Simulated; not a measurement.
# Band gap of TeMoS (1T monolayer (Janus)) from density functionals to GW

Aim: the gap of TeMoS (1T monolayer (Janus)) at several levels of theory on one structure, with the time that each takes.

Calculated with an electronic-structure code; density functionals, hybrids and G0W0, plane waves, PAW.

### 1. Set-up

The cell holds 3 atoms: 1 Mo, 1 S and 1 Te. Cell: a = 3.321 Å, b = 3.321 Å, c = 30.200 Å, α = 90.0°, β = 90.0°, γ = 120.0°. Vacuum lies along c.

The structure was relaxed with PBE. The runs that relaxed it are not among those shown. Spin-orbit coupling is left out unless a step names it. The Coulomb interaction is cut off across the vacuum.

The logs state that the PAW files were generated under PBE.

### 2. PBE on the 6×6×1 mesh

Levels along a band path and on the mesh show where this functional puts the band edges.

This step: DFT, PBE, plane waves, PAW; PAW set soft_1.

Contents of input.yaml:

```yaml
crystal:
  lattice:
    - [3.3210968775, 0.0, 0.0]
    - [-1.6605484387, 2.8761542643, 0.0]
    - [0.0, 0.0, 30.2]
  atoms:
    - { symbol: Mo, position: [0.0, 0.0, 0.5091389458] }
    - { symbol: S, position: [0.3333333333, 0.6666666667, 0.557704859] }
    - { symbol: Te, position: [0.6666666667, 0.3333333333, 0.442295141] }
  periodic: [true, true, false]
kpoints:
  mp_grid: { grid: [6, 6, 1] }
  band_path:
    path:
      - [0, 0, 0]
      - [0.5, 0, 0]
      - [0.3333333333333, 0.3333333333333, 0]
      - [0, 0, 0]
    npoints: 10
hamiltonian:
  xc: pbe
  pseudopotentials: { kind: paw, paw: { folder: soft_1 } }
scf:
  occupations: { method: fermi_dirac, width: 0.02 }
  n_extra_bands: 5
output:
  eigenvalues: true
  write_density: true
  write_potential: true
  elf: true
  volumetric_format: npy
```

Launch:

```console
> dft run input.yaml --threads 4 --pin off --max-ram 17510MiB --backend cpu --events-out ev --progress --plain --runs-dir out
```

Numbers of over 12 decimals in the logs are rounded to 6 here.

Output:

```text
scf.n_extra_bands = 5 over 18 filled bands (N_el = 36.0): the run solves 23 bands
Engine: dft, aarch64-unknown-linux-gnu
Pseudopotentials: kind: paw
Pseudopotential: Mo, paw, valence charge 14, recommended cutoff 420 eV (normal), soft_1/Mo.paw
Pseudopotential: S, paw, valence charge 6, recommended cutoff 420 eV (normal), soft_1/S.paw
Pseudopotential: Te, paw, valence charge 16, recommended cutoff 420 eV (normal), soft_1/Te.paw
Functional definition: PBE
  parameter kappa = 0.804
  parameter beta = 0.066725
  exchange = pbe_x(kappa = kappa, mu = beta*pi^2/3)
  correlation = pbe_c(beta = beta)
Crystal: 3 atoms, lattice volume = 288.470 Å³
Basis set: ecut = 420 eV, 5741 PW (Γ)
Bands: 23, of which v1, the nominal top of the filled ones, is band 18 counted from 1 (17 counted from 0)
Symmetry: 6 space group operations
Space group: P3m1 (ITA 156), of the structure as read, at distance tolerance 6.6e-5 Å
k-points: 7 of 36 (time reversal used)
Non-local potential: Mo, projectors of the file, l = 0: 3, l = 1: 2, l = 2: 2, l = 3: 1
Non-local potential: S, projectors of the file, l = 0: 2, l = 1: 2, l = 2: 1
Non-local potential: Te, projectors of the file, l = 0: 2, l = 1: 2, l = 2: 2, l = 3: 1
PAW form: soft (Blöchl's): semilocal exchange-correlation on the pseudo side does not see the compensation charge
PAW one-centre angular grid: Mo, 590 points (default); XC on 64 Gauss nodes
PAW one-centre angular grid: S, 110 points (default); XC on 64 Gauss nodes
PAW one-centre angular grid: Te, 590 points (default); XC on 64 Gauss nodes
Initial density: superposition of atomic densities (neutral atoms: chi_scale 0, normalization atom)
Initial wavefunctions: pseudopotential atomic-orbital guess
Functional: x = pbe(κ = 0.804, μ = 0.219515), c = pbe(β = 0.066725)
SCF iter   1: F=—  HF=-12840.384529 eV  |F-HF|=—  |Δ(HF+E_count)|=         —  Δρ=3.11e-2  dr2=5.70e0  ethr=3.10e-3  ⟨swp⟩=17.6  Hψ=1542  notcnv=0
preconditioner: auto → Resta (q_TF=auto, 1.929 Å⁻¹)  ε∞=2.2  [insulator: Δε(μ)=0.283 eV  Ē_g=8.483 eV  σ=0.020 eV  W_gap=1.00  n_scr=18 (ndim 8)  ℏωp=9.3 eV  f_vac=0.746  D(μ)=0.02/eV (n_scr^D=0)  ε∞_Penn≈2.2  vacuum switching on, ρ_ref=5.2e-3 e/Å³]
SCF iter   2: F=—  HF=-12840.272165 eV  |F-HF|=—  |Δ(HF+E_count)|=   1.12e-1  Δρ=2.58e-2  dr2=1.31e1  ethr=3.10e-3  ⟨swp⟩=5.0  Hψ=522  notcnv=0  defer=1  recentre
preconditioner: auto → LDOS  [insulator: Δε(μ)=0.298 eV  Ē_g=7.526 eV  σ=0.020 eV  W_gap=0.65  n_scr=18 (ndim 8)  ℏωp=9.3 eV  f_vac=0.748  D(μ)=2.29/eV (n_scr^D=10)  ε∞_Penn≈2.5  β→1.0]
SCF iter   3: F=—  HF=-12839.448079 eV  |F-HF|=—  |Δ(HF+E_count)|=   8.24e-1  Δρ=1.51e-2  dr2=1.21e0  ethr=3.10e-3  ⟨swp⟩=5.1  Hψ=446  notcnv=0  defer=1
SCF iter   4: F=—  HF=-12839.237670 eV  |F-HF|=—  |Δ(HF+E_count)|=   2.10e-1  Δρ=1.86e-3  dr2=3.70e-2  ethr=3.10e-3  ⟨swp⟩=3.1  Hψ=312  notcnv=0  defer=2
SCF iter   5: F=—  HF=-12839.234098 eV  |F-HF|=—  |Δ(HF+E_count)|=   3.57e-3  Δρ=6.51e-4  dr2=4.57e-3  ethr=1.03e-4  ⟨swp⟩=4.7  Hψ=390  notcnv=0  defer=2
SCF iter   6: F=—  HF=-12839.234062 eV  |F-HF|=—  |Δ(HF+E_count)|=   3.56e-5  Δρ=2.49e-4  dr2=1.63e-4  ethr=1.27e-5  ⟨swp⟩=3.1  Hψ=300  notcnv=0  defer=2
SCF iter   7: F=—  HF=-12839.234116 eV  |F-HF|=—  |Δ(HF+E_count)|=   5.37e-5  Δρ=8.61e-5  dr2=4.62e-5  ethr=4.53e-7  ⟨swp⟩=3.4  Hψ=384  notcnv=0  defer=2
SCF iter   8: F=—  HF=-12839.234103 eV  |F-HF|=—  |Δ(HF+E_count)|=   1.28e-5  Δρ=1.76e-5  dr2=2.50e-6  ethr=1.28e-7  ⟨swp⟩=2.9  Hψ=221  notcnv=0  defer=2
SCF iter   9: F=—  HF=-12839.234103 eV  |F-HF|=—  |Δ(HF+E_count)|=   1.39e-7  Δρ=1.06e-5  dr2=3.92e-7  ethr=6.95e-9  ⟨swp⟩=3.7  Hψ=352  notcnv=0  defer=2
SCF iter  10: F=-12839.234103 eV  HF=-12839.234103 eV  |F-HF|=5.89e-8  |Δ(HF+E_count)|=   2.67e-8  Δρ=3.09e-6  dr2=6.78e-8  ethr=2.78e-10  ⟨swp⟩=9.6  Hψ=610  notcnv=0
SCF 1 converged in 10 iterations: F = -12839.234103 eV  dr2 = 6.78e-8
[...]
NSCF: frozen V_eff on 31 k-points
WARN: The output density's exchange-correlation potential varies sharply where the density is thin. Do not read a vacuum level from v_tot or v_xc, or from such a field of the output density. On a cell that repeats whose density bears no net charge and no dipole along the vacuum's axis use v_es (v_loc + v_h of the components); under efield.dipole_correction with no amplitude use v_es + v_field, which holds any externa [...]
SCF converged after 10 iterations
Free energy (F): -12839.234103 eV
Harris-Foulkes:  -12839.234103 eV  (|F-HF|=5.89e-8)
Internal energy: -12839.234102 eV  (E = F + TS)
E sigma→0 (E₀):  -12839.234103 eV
Entropy (-TS):   -0.000001 eV (-0.000 meV/atom)
Fermi energy:    -4.563187 eV
--- Per-component energies (eV) ---
  E_band       = -973.140840
  E_kinetic    = 699.433600
  E_local      = -75242.612937  (includes V_loc(G=0)·N_el)
  E_nonlocal   = 249.492852
  E_hartree    = 37144.743060
  E_xc         = -387.064689
  E_vxc        = -403.669078  (∫ρ·V_xc dr)
  E_paw        = -8491.707447  (= ΣΔE_a)
  E_vpaw       = -565.239726  (= ΣTr[D̂ρ^β])
  E_aug_tail   = 0.000132  (compensation charges beyond the density's cutoff)
  E_ewald      = 33188.481328
  E_smearing   = -0.000001  (= −TS)
  E_closure    = -0.000000  (closes the sum)
  Σ components = -12839.234103   (vs F -12839.234103, Δ=0.00e0)
--- Band table (eV; the first three rows and the last of 7) ---
  k-point 0: bands = [... 14 lower, -8.0068, -5.3325, -5.3325, -5.1394, -3.4349, -3.4349, -1.4284, -0.8899, ... 1 higher]
  k-point 1: bands = [... 14 lower, -7.3997, -6.5651, -5.6591, -5.3111, -3.9332, -3.2484, -2.2728, -1.3315, ... 1 higher]
  k-point 2: bands = [... 14 lower, -8.0171, -7.5090, -6.0032, -5.5570, -4.1063, -3.5285, -1.7540, -1.4536, ... 1 higher]
  k-point 6: bands = [... 14 lower, -8.3686, -8.1113, -7.9172, -4.7811, -4.1631, -3.9355, -1.8022, -1.4507, ... 1 higher]
```

It took 4.2 s on 4 threads of Arm Neoverse V1, shared host; peak memory 0.53 GiB; 16 s of CPU time.

Reading the cycles: dr2 is the Hartree energy of the density residual (eV), the measure of convergence; HF is the Harris–Foulkes estimate of the energy, which meets the free energy F at convergence.

This step gave:

| Item | Value |
| --- | --- |
| filled bands | 18 |
| gap | 0.2741 eV |
| valence top at | K |
| conduction bottom at | k = (0.267, 0.267, 0.000) |
| least direct gap | 0.4300 eV |
| cell height | 30.2 Å |
| thickness between outer atoms | 3.485 Å |
| ionisation potential (top face) | 5.439 eV |
| electron affinity (top face) | 5.165 eV |

Over mesh and path the gap is 0.274 eV, from k = (0.333, 0.333, 0.000) to k = (0.267, 0.267, 0.000). The least direct gap found is 0.430 eV, at k = (0.267, 0.267, 0.000). The program's warnings for this run: xc potential rough in thin density.

### 3. PBE+SOC on the 9×9×1 mesh

This run has two-component orbitals with spin-orbit coupling.

This step: DFT, PBE with spin-orbit coupling, plane waves, PAW; PAW set soft_1.

input.yaml, as its differences from that of step 2:

```diff
@@ -11,3 +11,3 @@
 kpoints:
-  mp_grid: { grid: [6, 6, 1] }
+  mp_grid: { grid: [9, 9, 1] }
   band_path:
@@ -21,11 +21,10 @@
   xc: pbe
-  pseudopotentials: { kind: paw, paw: { folder: soft_1 } }
+  pseudopotentials: { kind: paw_fr, paw: { folder: soft_1 } }
 scf:
   occupations: { method: fermi_dirac, width: 0.02 }
-  n_extra_bands: 5
+  n_extra_bands: 10
+magnetization:
+  noncollinear: true
+  spin_orbit: true
 output:
   eigenvalues: true
-  write_density: true
-  write_potential: true
-  elf: true
-  volumetric_format: npy
```

Output:

```text
[...]
non-collinear run that drives no moment, with spin-orbit: no starting moment large enough to seed its density (crystal.atoms[].spin), no starting occupations that ask for one, no magnetisation constraint and no magnetic field, so the semilocal B_xc is pinned to zero
Crystal: 3 atoms, lattice volume = 288.470 Å³
Basis set: ecut = 420 eV, 5741 PW (Γ)
Bands: 46, of which v1, the nominal top of the filled ones, is band 36 counted from 1 (35 counted from 0)
Symmetry: 6 space group operations + 6 with time reversal
[...]
k-points: 12 of 81 (time reversal used)
Projection manifold: j_resolved (fully-relativistic pseudo-atomic orbitals)
[...]
SCF iter   1: F=—  HF=-12844.269252 eV  |F-HF|=—  |Δ(HF+E_count)|=         —  Δρ=3.12e-2  dr2=5.76e0  dr2_m=0.00e0 (ungated)  ethr=3.10e-3  |M|=0.00e0 ∫|m|=0.00e0 μB  |m|>n=0.0e0 m-floor=0.0e0 τ_xc=0.0e0  β_m=1.00  ⟨swp⟩=19.0  Hψ=4773  notcnv=0
[...]
Absolute magnetization: 0.0000 μB (∫|m|)
  site 0: m = (+0.0000, +0.0000, +0.0000) μB, |m| = 0.0000 μB  (R = 1.00 Å)
  site 1: m = (+0.0000, +0.0000, +0.0000) μB, |m| = 0.0000 μB  (R = 1.00 Å)
  site 2: m = (+0.0000, +0.0000, +0.0000) μB, |m| = 0.0000 μB  (R = 1.15 Å)
Free energy (F): -12843.112226 eV
[...]
Internal energy: -12843.112208 eV  (E = F + TS)
E sigma→0 (E₀):  -12843.112217 eV
Entropy (-TS):   -0.000018 eV (-0.006 meV/atom)
Fermi energy:    -4.613172 eV
[...]
--- Band table (eV; the first three rows and the last of 12) ---
  k-point 0: bands = [... 32 lower, -5.3243, -5.3243, -5.1115, -5.1115, -3.6397, -3.6397, -3.2680, -3.2680, ... 6 higher]
  k-point 1: bands = [... 32 lower, -5.5448, -5.5079, -5.2098, -5.1872, -3.7781, -3.7460, -3.2488, -3.2236, ... 6 higher]
  k-point 2: bands = [... 32 lower, -5.7299, -5.6889, -5.5033, -5.4987, -4.2242, -4.2230, -3.2989, -3.2691, ... 6 higher]
  k-point 11: bands = [... 32 lower, -7.8991, -7.8939, -4.8276, -4.7346, -4.2160, -4.1291, -3.9138, -3.9092, ... 6 higher]
  ° read free of the cell's end (the report's vacuum.weakly_bound_levels)
[key lines of the parts left out:]
SCF converged after 11 iterations
Magnetization: |M| = 0.0000 μB,  M = (+0.0000, +0.0000, +0.0000) μB
```

Wall time 33 s (4 threads); peak memory 1.3 GiB.

Numbers from this step:

```yaml
filled_bands: 36
gap: 0.2168 eV
valence_top_at: K
conduction_bottom_at: k = (0.267, 0.267, 0.000)
least_direct_gap: 0.3804 eV
cell_height: 30.2 Å
thickness_between_outer_atoms: 3.485 Å
ionisation_potential_top_face: 5.403 eV
electron_affinity_top_face: 5.187 eV
```

Over mesh and path the gap is 0.217 eV, from k = (0.333, 0.333, 0.000) to k = (0.267, 0.267, 0.000). The least direct gap found is 0.380 eV, at k = (0.267, 0.267, 0.000). PBE+SOC against PBE: 0.217 − 0.274 = −0.057 eV. The runs also differ in mesh (6×6×1 and 9×9×1), so how much of this comes from spin-orbit coupling alone is not known.

### 4. HSE06 on the 6×6×1 mesh

HSE06 mixes in a quarter of exact exchange at short range.

This step: DFT, HSE06, plane waves, PAW; PAW set soft_1.

Contents of input.yaml:

```yaml
crystal:
  lattice:
    - [3.3210968775, 0.0, 0.0]
    - [-1.6605484387, 2.8761542643, 0.0]
    - [0.0, 0.0, 30.2]
  atoms:
    - { symbol: Mo, position: [0.0, 0.0, 0.5091389458] }
    - { symbol: S, position: [0.3333333333, 0.6666666667, 0.557704859] }
    - { symbol: Te, position: [0.6666666667, 0.3333333333, 0.442295141] }
  periodic: [true, true, false]
kpoints:
  mp_grid: { grid: [6, 6, 1] }
  band_path:
    path:
      - [0.0, 0.0, 0.0]
      - [0.5, 0.0, 0.0]
      - [0.3333333333, 0.3333333333, 0.0]
      - [0.2666666667, 0.2666666667, 0.0]
    npoints: 1
hamiltonian:
  xc: hse06
  pseudopotentials: { kind: paw, paw: { folder: soft_1 } }
scf:
  occupations: { method: fixed }
  n_extra_bands: 5
  convergence: { dr2_threshold: 1.0e-10 }
output:
  eigenvalues: true
  write_density: true
  write_potential: true
  elf: true
  volumetric_format: npy
```

Output:

```text
[...]
davidson cushion auto → on  (no smearing: the cushion is to keep the highest requested band from converging to the state above it; pin scf.eigensolver.cushion to override)
Crystal: 3 atoms, lattice volume = 288.470 Å³
Basis set: ecut = 420 eV, 5741 PW (Γ)
Bands: 23, of which v1, the nominal top of the filled ones, is band 18 counted from 1 (17 counted from 0)
Symmetry: 6 space group operations
[...]
k-points: 7 of 36 (time reversal used)
[...]
k-point 0: bands = [... 14 lower, -8.7474, -5.7584, -5.7584, -5.4539, -3.3813, -3.3813, -1.3426, -0.4381, ... 1 higher]
  k-point 1: bands = [... 14 lower, -8.1071, -7.0964, -6.1065, -5.7071, -3.9247, -3.1741, -1.9156, -0.9303, ... 1 higher]
  k-point 2: bands = [... 14 lower, -8.7935, -8.2139, -6.5167, -5.9788, -4.0237, -3.4160, -1.3642, -1.0589, ... 1 higher]
  k-point 6: bands = [... 14 lower, -9.1907, -8.9501, -8.6470, -4.9421, -4.2492, -3.7949, -1.3637, -1.0471, ... 1 higher]
  the weakly bound empty levels are not read free of the cell's end (exact_exchange)
[key lines of the parts left out:]
Free energy (F): -12845.944600 eV
Fermi energy:    -4.942094 eV
```

It took 71 s on 4 threads; peak memory 3.9 GiB; 4.4 min of CPU time.

This step gave:

- gap: 0.3208 eV
- valence top at: K
- conduction bottom at: k = (0.267, 0.267, 0.000)
- least direct gap: 0.5186 eV
- ionisation potential (top face): 5.674 eV
- electron affinity (top face): 5.353 eV
- exact-exchange fraction: 0.25

Over mesh and listed points the gap is 0.321 eV, from k = (0.333, 0.333, 0.000) to k = (0.267, 0.267, 0.000). The least direct gap found is 0.519 eV, at k = (0.267, 0.267, 0.000). On the 6×6×1 mesh alone the same run gives 0.573 eV, so that mesh misses an edge of HSE06: 0.573 − 0.321 = +0.252 eV. HSE06 against PBE: 0.321 − 0.274 = +0.047 eV. The runs also differ in occupations, so how much of this comes from the functional alone is not known. The program's warnings for this run: metallic iterate; xc potential rough in thin density.

### 5. PBE0 on the 6×6×1 mesh

PBE0 mixes in a quarter of exact exchange at all distances.

This step: DFT, PBE0, plane waves, PAW; PAW set soft_1.

input.yaml, as its differences from that of step 4:

```diff
@@ -20,3 +20,3 @@
 hamiltonian:
-  xc: hse06
+  xc: pbe0
   pseudopotentials: { kind: paw, paw: { folder: soft_1 } }
@@ -25,8 +25,3 @@
   n_extra_bands: 5
-  convergence: { dr2_threshold: 1.0e-10 }
 output:
   eigenvalues: true
-  write_density: true
-  write_potential: true
-  elf: true
-  volumetric_format: npy
```

Output:

```text
[...]
Crystal: 3 atoms, lattice volume = 288.470 Å³
Basis set: ecut = 420 eV, 5741 PW (Γ)
Bands: 23, of which v1, the nominal top of the filled ones, is band 18 counted from 1 (17 counted from 0)
Symmetry: 6 space group operations
[...]
k-points: 7 of 36 (time reversal used)
[...]
k-point 0: bands = [... 14 lower, -9.1352, -6.0986, -6.0986, -5.7718, -3.0750, -3.0750, -1.1051, -0.0925, ... 1 higher]
  k-point 1: bands = [... 14 lower, -8.4959, -7.4493, -6.4454, -6.0396, -3.6257, -2.8475, -1.5555, -0.5513, ... 1 higher]
  k-point 2: bands = [... 14 lower, -9.1800, -8.5976, -6.8909, -6.3089, -3.6883, -3.0758, -0.9900, -0.6815, ... 1 higher]
  k-point 6: bands = [... 14 lower, -9.5809, -9.3409, -9.0337, -5.1509, -4.0038, -3.4730, -0.9809, -0.6665, ... 1 higher]
  the weakly bound empty levels are not read free of the cell's end (exact_exchange)
[key lines of the parts left out:]
Free energy (F): -12844.838789 eV
Fermi energy:    -5.150908 eV
```

It took 68 s on 4 threads; peak memory 4 GiB.

This step gave:

- gap: 0.6146 eV
- valence top at: K
- conduction bottom at: k = (0.267, 0.267, 0.000)
- least direct gap: 0.7133 eV
- ionisation potential (top face): 5.900 eV
- electron affinity (top face): 5.285 eV
- exact-exchange fraction: 0.25

Over mesh and listed points the gap is 0.615 eV, from k = (0.333, 0.333, 0.000) to k = (0.267, 0.267, 0.000). The least direct gap found is 0.713 eV, at k = (0.267, 0.267, 0.000). On the 6×6×1 mesh alone the same run gives 1.071 eV, so that mesh misses an edge of PBE0: 1.071 − 0.615 = +0.456 eV. PBE0 against HSE06: 0.615 − 0.321 = +0.294 eV, with the same mesh, files and cutoff, and both edges at the same k points. The program's warnings for this run: metallic iterate.

### 6. G0W0@PBE, 6×6×1 mesh, 559 empty bands, screening to 90 eV, PAW set soft_1 files

G0W0 replaces the xc potential by a self-energy built once from the orbitals of the start. Levels are corrected in the window of bands that the input names, at points of the mesh.

This step: G0W0 on PBE, plane waves, PAW; PAW set soft_1.

Contents of input.yaml:

```yaml
crystal:
  lattice:
    - [3.3210968775, 0.0, 0.0]
    - [-1.6605484387, 2.8761542643, 0.0]
    - [0.0, 0.0, 30.2]
  atoms:
    - { symbol: Mo, position: [0.0, 0.0, 0.5091389458] }
    - { symbol: S, position: [0.3333333333, 0.6666666667, 0.557704859] }
    - { symbol: Te, position: [0.6666666667, 0.3333333333, 0.442295141] }
  periodic: [true, true, false]
kpoints:
  mp_grid: { grid: [6, 6, 1] }
hamiltonian:
  xc: pbe
  pseudopotentials: { kind: paw, paw: { folder: soft_1 } }
scf:
  occupations: { method: fixed }
  convergence: { dr2_threshold: 1.0e-10 }
gw:
  n_empty_bands: 559
  ecut_chi: 90.0
  qp_bands: [v2, c2]
  qp_kpoints: band_edges
  screening: { model: contour_deformation }
```

Output:

```text
[...]
Crystal: 3 atoms, lattice volume = 288.470 Å³
Basis set: ecut = 420 eV, 5741 PW (Γ)
Bands: 22, of which v1, the nominal top of the filled ones, is band 18 counted from 1 (17 counted from 0)
Symmetry: 6 space group operations
[...]
k-points: 7 of 36 (time reversal used)
[...]
5    20     -3.2858   -15.9790    -4.9109   -21.2497  0.5661    -2.9194    -2.9260  root ?
     6    17     -7.9170   -17.7131     2.1021   -15.4539  0.6344    -8.0751    -8.0742  root
     6    18     -4.7809   -16.7565    -0.7251   -17.6074  0.6353    -4.6562    -4.6551  root
     6    19     -4.1629   -15.7322    -2.9558   -18.9862  0.6278    -3.8525    -3.8648  root
     6    20     -3.9354   -15.4997    -4.1611   -20.0323  0.6111    -3.5421    -3.5639  root
[key lines of the parts left out:]
SCF converged after 16 iterations
Free energy (F): -12839.234103 eV
Fermi energy:    -4.780925 eV
```

Wall time 7.6 min (4 threads); peak memory 5.7 GiB.

Numbers from this step:

* bands summed: 577
* plane waves in the screening matrix: 593
* G0W0 gap over the corrected points: 0.6081 eV
* k of the valence top: 0.3333, 0.3333, 0
* k of the conduction bottom: 0.1667, 0.1667, 0
* starting gap on the mesh: 0.4578 eV
* Z at the valence top: 0.6353
* Z at the conduction bottom: 0.6349
* least direct G0W0 gap over the corrected points: 0.7903 eV

Over all 7 irreducible mesh points the G0W0 gap is 0.608 eV, from k = (0.333, 0.333, 0.000) to k = (0.167, 0.167, 0.000). The PBE gap of this run on the mesh is 0.458 eV. The two states that bound the G0W0 gap lie that far apart at the start, so the correction of the gap is 0.608 − 0.458 = +0.150 eV. The program marks 5 of the 28 corrected levels as in doubt (Z under floor), neither edge state among them.

(Continued in part 2 of 2.)

[Paths, hosts, dates, memory and timing lines, banners, echoed tables and standing remarks are left out of the program output.]

[Logs are printed without paths, hosts, clocks, repeated set-up lines and the standing remarks that a program may print on its own settings, such as how far it seeks lower states.]

[Runs of the session that timed out or met a known fault of the program may be left out.]

[Cells called generated may have been cut or substituted from an entry of the Crystallography Open Database or the Materials Project.]

[Hosts, paths, dates, database ids (printed as entryN), source tags and the programs' standing remarks are cut or masked in the printed files.]
